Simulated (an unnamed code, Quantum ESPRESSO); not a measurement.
# Work function of Ba(100), 7 layers, part 2 of 6

Wanted: work functions and the surface dipole of Ba(100), 7 layers at several levels, with their cost.

Quantum ESPRESSO 7.5; plane-wave DFT, PBE, GBRV ultrasoft pseudopotentials; cross-check by the unnamed code with PAW datasets.

So far. Step 2 (Relaxing the ions): The relaxation lowers the energy by 2 meV an atom. On the free atoms the largest force ends at 0.004 eV/Å.

### 3. SCF with pw.x

The work function is the vacuum level less the Fermi level, so the run needs a vacuum wide enough for a flat potential.

Contents of scf.in:

```
&control
  prefix = 'scf'
  outdir = './out'
  pseudo_dir = './pseudo'
  calculation = 'scf'
  tprnfor = .true.
/
&system
  ibrav = 0
  nat = 7
  ntyp = 1
  ecutwfc = 40
  ecutrho = 200
  occupations = 'smearing'
  smearing = 'mv'
  degauss = 0.02
/
&electrons
  conv_thr = 1e-07
  mixing_beta = 0.4
  electron_maxstep = 120
  mixing_mode = 'local-TF'
/
ATOMIC_SPECIES
  Ba  137.3270  ba_pbe_v1.uspp.F.UPF
CELL_PARAMETERS angstrom
  5.02000000000000 0.00000000000000 0.00000000000000
  0.00000000000000 5.02000000000000 0.00000000000000
  0.00000000000000 0.00000000000000 31.06000000000000
ATOMIC_POSITIONS crystal
  Ba  0.000000000000 0.000000000000 0.256200258400
  Ba  0.500000000000 0.500000000000 0.340741935000
  Ba  0.000000000000 0.000000000000 0.419188667100
  Ba  0.500000000000 0.500000000000 0.500000000000
  Ba  0.000000000000 0.000000000000 0.580811332900
  Ba  0.500000000000 0.500000000000 0.659258065000
  Ba  0.000000000000 0.000000000000 0.743799741600
K_POINTS automatic
  6 6 1 0 0 0
```

Started as:

```sh
> OMP_NUM_THREADS=1 mpirun -n 4 pw.x -nk 2 -in scf.in > scf.out
```

The log of the run:

```text
[banner, memory and clock lines left out]
Program PWSCF v.7.5 starts
[citation notice left out]

[...]
Message from routine setup:
[...]
bravais-lattice index     =            0
     lattice parameter (alat)  =       9.4864  a.u.
     unit-cell volume          =    5282.0862 (a.u.)^3
     number of atoms/cell      =            7
     number of atomic types    =            1
     number of electrons       =        70.00
     number of Kohn-Sham states=           42
     kinetic-energy cutoff     =      40.0000  Ry
     charge density cutoff     =     200.0000  Ry
     scf convergence threshold =      1.0E-07
     mixing beta               =       0.4000
     number of iterations used =            8  local-TF  mixing
     Exchange-correlation= SLA  PW   PBE  PBE
                           (   1   4   3   4   0   0   0)

[...]
PseudoPot. # 1 for Ba read from file:
     ./pseudo/ba_pbe_v1.uspp.F.UPF
     Pseudo is Ultrasoft + core correction, Zval = 10.0
     Generated by new atomic code, or converted to UPF format
     Using radial grid of  907 points,  7 beta functions with:
                l(1) =   0
                l(2) =   0
                l(3) =   1
                l(4) =   1
                l(5) =   2
                l(6) =   2
                l(7) =   3
     Q(r) pseudized with  6 coefficients,  rinner =    1.700   1.700   1.700
                                                       1.700   1.700   1.700
                                                       1.700

     atomic species   valence    mass     pseudopotential
     Ba               10.00   137.32700     Ba( 1.00)

     16 Sym. Ops., with inversion, found

[...]
number of k points=    10  Marzari-Vanderbilt smearing, width (Ry)=  0.0200
[...]
Dense  grid:   252281 G-vectors     FFT dimensions: (  45,  45, 270)

     Smooth grid:   180245 G-vectors     FFT dimensions: (  40,  40, 240)

     Check: negative core charge=   -0.000001

     Initial potential from superposition of free atoms

     starting charge      69.8950, renormalised to      70.0000

     negative rho (up, down):  6.654E-01 0.000E+00
     Starting wfcs are   91 randomized atomic wfcs

     Self-consistent Calculation

     iteration #  1     ecut=    40.00 Ry     beta= 0.40
     Davidson diagonalization with overlap
     ethr =  1.00E-02,  avg # of iterations =  1.8

     negative rho (up, down):  6.485E-01 0.000E+00

     total energy              =    -491.92562808 Ry
     estimated scf accuracy    <       1.71413751 Ry

     iteration #  2     ecut=    40.00 Ry     beta= 0.40
[...]
negative rho (up, down):  6.007E-01 0.000E+00

[...]
total energy              =    -491.81528221 Ry
     estimated scf accuracy    <       1.11224866 Ry

     iteration #  3     ecut=    40.00 Ry     beta= 0.40
[...]
negative rho (up, down):  6.318E-01 0.000E+00

[...]
total energy              =    -491.87007877 Ry
     estimated scf accuracy    <       0.12796450 Ry

     iteration #  4     ecut=    40.00 Ry     beta= 0.40
[...]
negative rho (up, down):  6.211E-01 0.000E+00

[...]
total energy              =    -491.86849650 Ry
     estimated scf accuracy    <       0.16847607 Ry

     iteration #  5     ecut=    40.00 Ry     beta= 0.40
[...]
negative rho (up, down):  6.202E-01 0.000E+00

[...]
total energy              =    -491.87760032 Ry
     estimated scf accuracy    <       0.02043643 Ry

     iteration #  6     ecut=    40.00 Ry     beta= 0.40
[...]
negative rho (up, down):  6.272E-01 0.000E+00

[...]
total energy              =    -491.87566459 Ry
     estimated scf accuracy    <       0.01435052 Ry

[...]
iteration # 18     ecut=    40.00 Ry     beta= 0.40
[...]
negative rho (up, down):  6.222E-01 0.000E+00

[...]
total energy              =    -491.87490768 Ry
     estimated scf accuracy    <       0.00000209 Ry

     iteration # 19     ecut=    40.00 Ry     beta= 0.40
[...]
negative rho (up, down):  6.222E-01 0.000E+00

[...]
total energy              =    -491.87490811 Ry
     estimated scf accuracy    <       0.00000088 Ry

     iteration # 20     ecut=    40.00 Ry     beta= 0.40
[...]
negative rho (up, down):  6.222E-01 0.000E+00

[...]
total energy              =    -491.87490799 Ry
     estimated scf accuracy    <       0.00000043 Ry

     iteration # 21     ecut=    40.00 Ry     beta= 0.40
[...]
negative rho (up, down):  6.222E-01 0.000E+00

[...]
End of self-consistent calculation

          k = 0.0000 0.0000 0.0000 ( 22659 PWs)   bands (ev):

   -27.1921 -27.1921 -26.4838 -26.4596 -26.4422 -26.4161 -26.4113 -12.3821
   -12.3821 -12.2771 -12.2771 -12.2771 -12.2771 -11.7473 -11.7349 -11.7349
   -11.7268 -11.6743 -11.6643 -11.6643 -11.5755 -11.5755 -11.5644 -11.4856
   -11.4856 -11.4703 -11.4477 -11.4477  -0.2386   0.1038   0.6228   1.2364
     1.7870   1.9148   1.9436   2.0355   2.1393   2.5080   2.9745   3.0740
     3.0772   3.6339

          k = 0.0000 0.1667 0.0000 ( 22653 PWs)   bands (ev):

   -27.1914 -27.1914 -26.4790 -26.4562 -26.4417 -26.4182 -26.4146 -12.3817
   -12.3817 -12.2976 -12.2976 -12.2742 -12.2742 -11.7855 -11.7754 -11.7157
   -11.7154 -11.7058 -11.6518 -11.6331 -11.6110 -11.5746 -11.5224 -11.5099
   -11.4963 -11.4677 -11.4655 -11.4472   0.0099   0.3270   0.8031   1.3631
     1.8710   2.0426   2.0910   2.1093   2.2948   2.5877   2.9340   3.1151
     3.1362   3.4524

[...]
the Fermi energy is     2.3875 ev

!    total energy              =    -491.87490803 Ry
     estimated scf accuracy    <       0.00000002 Ry
     smearing contrib. (-TS)   =       0.00075620 Ry
     internal energy E=F+TS    =    -491.87566423 Ry

     The total energy is F=E-TS. E is the sum of the following terms:
     one-electron contribution =   -1375.43627214 Ry
     hartree contribution      =     693.24955719 Ry
     xc contribution           =    -193.06867479 Ry
     ewald contribution        =     383.37972552 Ry

     convergence has been achieved in  21 iterations

     negative rho (up, down):  6.222E-01 0.000E+00

     Forces acting on atoms (cartesian axes, Ry/au):

     atom    1 type  1   force =     0.00000000    0.00000000    0.00012451
     atom    2 type  1   force =     0.00000000    0.00000000    0.00010764
     atom    3 type  1   force =     0.00000000    0.00000000   -0.00101523
     atom    4 type  1   force =     0.00000000    0.00000000    0.00000000
     atom    5 type  1   force =     0.00000000    0.00000000    0.00101523
     atom    6 type  1   force =     0.00000000    0.00000000   -0.00010764
     atom    7 type  1   force =     0.00000000    0.00000000   -0.00012451

     Total force =     0.001454     Total SCF correction =     0.000382
     SCF correction compared to forces is large: reduce conv_thr to get better values

[...]
```

The run needed 21 iterations to bring the estimated error under 1e-07 Ry; the largest force on any atom, held or free, is 0.03 eV/Å.

### 4. Potential by pp.x

plot_num = 11 writes the bare and Hartree potential. It leaves out exchange and correlation, which fade slowly, so it flattens close to the surface.

Contents of pot.in:

```
&inputpp
  prefix = 'scf'
  outdir = './out'
  filplot = 'pot.dat'
  plot_num = 11
/
```

Started as:

```sh
> OMP_NUM_THREADS=1 mpirun -n 4 pp.x -in pot.in > pot.out
```

The log of the run:

```text
[banner, memory and clock lines left out]
Program POST-PROC v.7.5 starts

          URL

     ./out/scf.save/

     IMPORTANT: XC functional enforced from input :
     Exchange-correlation= PBE
                           (   1   4   3   4   0   0   0)
     Any further DFT definition will be discarded
     Please, verify this is what you really want

     Check: negative core charge=   -0.000001

     negative rho (up, down):  6.222E-01 0.000E+00

     Calling punch_plot, plot_num =  11
     Writing data to file  pot.dat
     Message from routine chdens:
     namelist plot not found or invalid, exiting
```

This step gave:

```
work function of the upper face                                       : 2.347 eV
slope of the potential above                                          : 0.005196 eV/Å
upper vacuum line continued to the top atoms, over the Fermi level    : 2.319 eV
work function of the lower face                                       : 2.347 eV
slope of the potential below                                          : -0.003667 eV/Å
lower vacuum line continued to the bottom atoms, over the Fermi level : 2.327 eV
```

The potential energy, planar mean oscillates, so the rows of the table below give means over windows of 2.53 Å about each position, cut where the curve ends. Its maxima inside the range that stand out by 2 % of the span (Å: eV): 9.3: -0.260, 11.8: -0.845, 14.3: -0.556, 16.8: -0.556, 19.2: -0.845, 21.7: -0.260. Its minima: 7.9: -3.76, 10.6: -3.26, 13.0: -3.38, 15.5: -3.38, 18.1: -3.38, 20.5: -3.26, 23.1: -3.76.

Electrostatic potential energy of an electron; zero at the Fermi level. Potential energy, planar mean against z; means over each step:

```csv
z (Å),"potential energy, planar mean (eV)"
1.26,2.35
3.79,2.32
6.33,0.564
8.86,-2.08
11.39,-2.25
13.92,-2.14
16.45,-2.14
18.98,-2.30
21.51,-1.93
24.04,-1.02
26.57,2.25
29.10,2.35
```

Electrostatic potential energy in the ca plane at fractional y = 0.000, with atoms of Ba within 0.2 Å of it. With pseudopotentials it is smooth inside the atoms' cores, unlike the true potential.

Values in eV, 7 rows by 16 columns, each cell a mean:
```
-22 -25  -5   2  -1 -22 -25  -5   2  -1 -21 -26  -8   1   2   2
 -7  -9   0   3   1  -7  -9   0   3   1  -7 -10  -2   1   2   2
  1   1   2   3   2   1   1   2   3   2   1   0   1   2   2   2
  2   2   3   3   3   3   2   3   3   3   2   2   2   2   2   2
  0  -1   2   3   2   0  -1   2   3   2   0  -2   0   2   2   2
-12 -15  -1   2   0 -12 -15  -2   3   1 -11 -16  -4   1   2   2
-24 -26  -6   2  -2 -23 -26  -6   2  -2 -23 -27 -10   0   2   2
```
Columns run along c (16.0 Å, from fractional 0.39 to 0.90 of the cell; values clipped at the 3rd and 97th percentile), rows up along a (5.0 Å). Atoms in or near the plane, at fractional coordinates: Ba at (0.42, 0.00), Ba at (0.58, 0.00), Ba at (0.74, 0.00).

A straight line through the vacuum has a slope of 5 meV/Å; the tail of the density may enter that fit.

### 5. Macroscopic average

average.x takes the planar mean and smooths it over a window of one repeat.

Contents of avg.in:

```
1
pot.dat
1.0
495
3
4.7432125728
```

Started as:

```sh
> OMP_NUM_THREADS=1 average.x < avg.in > avg.out
```

The log of the run:

```text
[banner, memory and clock lines left out]
Program AVERAGE v.7.5 starts

          URL

     Reading header from file  pot.dat
     Reading data from file  pot.dat
     Output written to file avg.dat

[...]
```

Numbers from this step:

* average.x's running mean inside the slab, on the run's own zero: 0.2225 eV
* mean potential by an exact Fourier window inside the slab, on the run's own zero: 0.2223 eV

The potential energy (planar mean) oscillates, so the rows of the table below give means over windows of 2.51 Å about each position, cut where the curve ends. Its maxima inside the range that stand out by 2 % of the span (Å: eV): 9.3: -0.271, 11.8: -0.828, 14.2: -0.562, 16.8: -0.563, 19.3: -0.828, 21.8: -0.260. Its minima: 7.9: -3.75, 10.7: -3.26, 13.0: -3.38, 15.6: -3.38, 18.1: -3.38, 20.5: -3.26, 23.1: -3.76.

Electrostatic potential energy of an electron; zero at the Fermi level; window 2.5100 Å. The potential energy by z; means over each step:

```csv
z (Å),planar mean (eV),running mean (eV)
1.25,2.35,2.35
3.76,2.32,2.29
6.27,0.682,0.446
8.79,-2.09,-2.06
11.29,-2.23,-2.17
13.80,-2.13,-2.15
16.31,-2.13,-2.13
18.82,-2.28,-2.23
21.33,-1.91,-2.01
23.84,-1.41,-1.04
26.35,2.21,2.09
28.86,2.35,2.35
```

Where the running mean is not flat inside, average.x's window, rounded to the grid, doesn't match the spacings there.

### 6. Valence density

plot_num = 0 writes the valence density.

Contents of rho.in:

```
&inputpp
  prefix = 'scf'
  outdir = './out'
  filplot = 'rho.dat'
  plot_num = 0
/
```

Started as:

```sh
> OMP_NUM_THREADS=1 mpirun -n 4 pp.x -in rho.in > rho.out
```

The log of the run:

```text
[banner, memory and clock lines left out]
Program POST-PROC v.7.5 starts

          URL

     ./out/scf.save/

     IMPORTANT: XC functional enforced from input :
     Exchange-correlation= PBE
                           (   1   4   3   4   0   0   0)
     Any further DFT definition will be discarded
     Please, verify this is what you really want

     Check: negative core charge=   -0.000001

     negative rho (up, down):  6.222E-01 0.000E+00

     Calling punch_plot, plot_num =   0
     Writing data to file  rho.dat
     Message from routine chdens:
     namelist plot not found or invalid, exiting
```

Read from the output:

- electrons by integration: 70.00 e

The valence density, planar mean oscillates, so the rows of the table below give means over windows of 2.47 Å about each position, cut where the curve ends. Its maxima inside the range that stand out by 2 % of the span (Å: e/Å³): 7.6: 0.205, 8.3: 0.209, 10.2: 0.214, 10.9: 0.214, 12.7: 0.214, 13.3: 0.214, 15.2: 0.213, 15.9: 0.213, 17.7: 0.214, 18.4: 0.214, 20.1: 0.214, 20.8: 0.214, 22.8: 0.209, 23.5: 0.205. Its minima: 7.9: 0.197, 9.2: 0.0644, 10.6: 0.204, 11.8: 0.0790, 13.0: 0.204, 14.3: 0.0721, 15.5: 0.203, 16.8: 0.0721, 18.1: 0.204, 19.2: 0.0790, 20.5: 0.204, 21.9: 0.0644, 23.1: 0.197.

Mean over planes. The valence density, planar mean by z; means over each step:

```csv
z (Å),"valence density, planar mean (e/Å³)"
1.24,6.4e-6
3.71,4.2e-4
6.17,0.0358
8.64,0.148
11.11,0.162
13.58,0.158
16.05,0.158
18.52,0.162
20.99,0.154
23.46,0.142
25.93,0.00377
28.40,7.4e-5
30.87,1.9e-6
```

Valence density in the ca plane at fractional y = 0.000, with atoms of Ba within 0.2 Å of it. It is the smooth field of the valence electrons, not physical close to the nuclei.

Ten even steps from '0' (-0.9 e/Å³) to '9' (1.4 e/Å³), each cell a mean:
```
79559744333345894597443334458946974333333333
58998644333344689985443333446899854333333333
45665443333344456654433333444566544333333333
44444433333334444444333333344444443333333333
34444333333333344443333333333443333333333333
33333333333333333333333333333333333333333333
33333333333333333333333333333333333333333333
33333333333333333333333333333333333333333333
44444433333333444444333333334444433333333333
44554443333334445544433333344455443333333333
57887544333344578865443333445788644333333333
79889744333344798896443333457978964333333333
88118854333445880297443334458802974433333333
```
Columns run along c (16.0 Å, from fractional 0.39 to 0.90 of the cell), rows up along a (5.0 Å). Atoms in or near the plane, at fractional coordinates: Ba at (0.42, 0.00), Ba at (0.58, 0.00), Ba at (0.74, 0.00).

The density integrates to 70.000 electrons, as the 70 of the input ask.

(Part 2 of 6 ends here.)

[Logs are printed without paths, hosts, clocks, repeated set-up lines and the standing remarks that a program may print on its own settings, such as how far it seeks lower states.]

[Hosts, paths, dates, database ids (printed as entryN), source tags and the programs' standing remarks are cut or masked in the printed files.]

[Maps of the electrostatic potential energy from the unnamed code leave out the sawtooth potential of an applied field or a dipole correction, so their vacuum need not be flat; planar profiles and work functions include it.]
